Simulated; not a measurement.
# Static equation of state of random alloy of the tetragonal HfO2 with Si on Hf sites line, x = 0.1875 (96 atoms)

The cell holds 96 atoms: 26 Hf, 64 O and 6 Si. Cell: a = 10.037 Å, b = 10.282 Å, c = 10.756 Å, α = 89.1°, β = 90.0°, γ = 89.3°. It derives from HfO2 (tetragonal HfO2 with Si on Hf sites) and SiO2, repeated 2×2×2. The starting structure: Tetragonal HfO2 with Si on Hf sites: 96 atoms, 6 of 32 Hf sites given to Si at random, cell and internal coordinates interpolated linearly between the end members (Vegard's rule); not relaxed, displaced by a Gaussian of 0.02 Å. Lattice constants are starting values near those of PBE.

Calculated with an electronic-structure code: Kohn-Sham DFT, RPBE, PAW (set soft_2), plane waves; cutoff 420 eV, Γ point, fixed occupations. Cell and atoms were relaxed first, to V0 = 11.561 Å³ an atom at a residual P0 = 0.002 GPa. The cell was then scaled evenly, and the atoms were relaxed at each volume.

```
volume (Å³/atom)  pressure (GPa)
          10.405               ?
          10.867           11.02
          11.214           4.992
          11.907          -2.758
          12.254          -3.573
```

**Question.** Fit the third-order Birch–Murnaghan equation to the rows given and extrapolate to the withheld row.

Worked fit:

Take the Eulerian strain f = ½[(V0/V)^(2/3) − 1] and the normalised pressure F = (P − P0) / [3f(1 + 2f)^(5/2)]. The third-order Birch–Murnaghan equation is then the line F = B0 + (3/2)B0(B′ − 4) f, so u = f and v = F.

| u = f | v = F (GPa) |
| --- | --- |
| 0.0210563 | 157.385 |
| 0.0102568 | 154.143 |
| -0.00975664 | 99.0813 |
| -0.0190505 | 68.9336 |

With n = 4: mean u = 6.2649e-4, mean v = 119.886, Σ(u − ū)² = 0.0010051, Σ(u − ū)(v − v̄) = 2.3146. Slope b = 2.3146 / 0.0010051 = 2302.8; intercept a = v̄ − b ū = 118.44.

So B0 = a = 118 GPa and B′ = 4 + 2b/(3a) = 17.0. At the withheld volume f = 0.03638, F = a + b f = 202.2 GPa, and P = P0 + 3f(1 + 2f)^(5/2) F.

Prediction at 10.405: 26.31 GPa. The run gave 19.33 GPa, so the fit is high by 7.0 GPa (36 % of the value).

B′ = 17 lies outside the range of 3 to 6 that is common for dense crystals. The series isn't one smooth equation of state: even a line fitted to all rows, the withheld one included, misses F by up to 22.1 %, the count of bonds changes along the series and an atom moves over 0.5 Å in some relaxation. B0 and B′ are then only the numbers of this fit, not moduli of the material. Among the rows given, the largest miss of the fit is at 10.867, by 0.67 GPa (2.9 % of the range of the table).

Limits: Static cells at zero temperature; the cell shape is held. The program notes that the SCF threshold of these relaxations is loose for the stress. Only the Γ point is sampled, in a cell whose shortest periodic width is 10 Å.

Wall times in the study that this comes from, which may hold more runs than are used here (RPBE, Hf13Si3O32, 96 atoms, k-mesh 1×1×1, cutoff 420 eV), all on 4 threads of Arm Neoverse V2, shared host:

| run | runs | wall time |
| --- | --- | --- |
| SCF and DOS | 1 | 47 s |
| relaxation of atoms | 5 | 2.8 to 6.7 min each |

[Logs are printed without paths, hosts, clocks, repeated set-up lines and the standing remarks that a program may print on its own settings, such as how far it seeks lower states.]

[Hosts, paths, dates, database ids (printed as entryN), source tags and the programs' standing remarks are cut or masked in the printed files.]
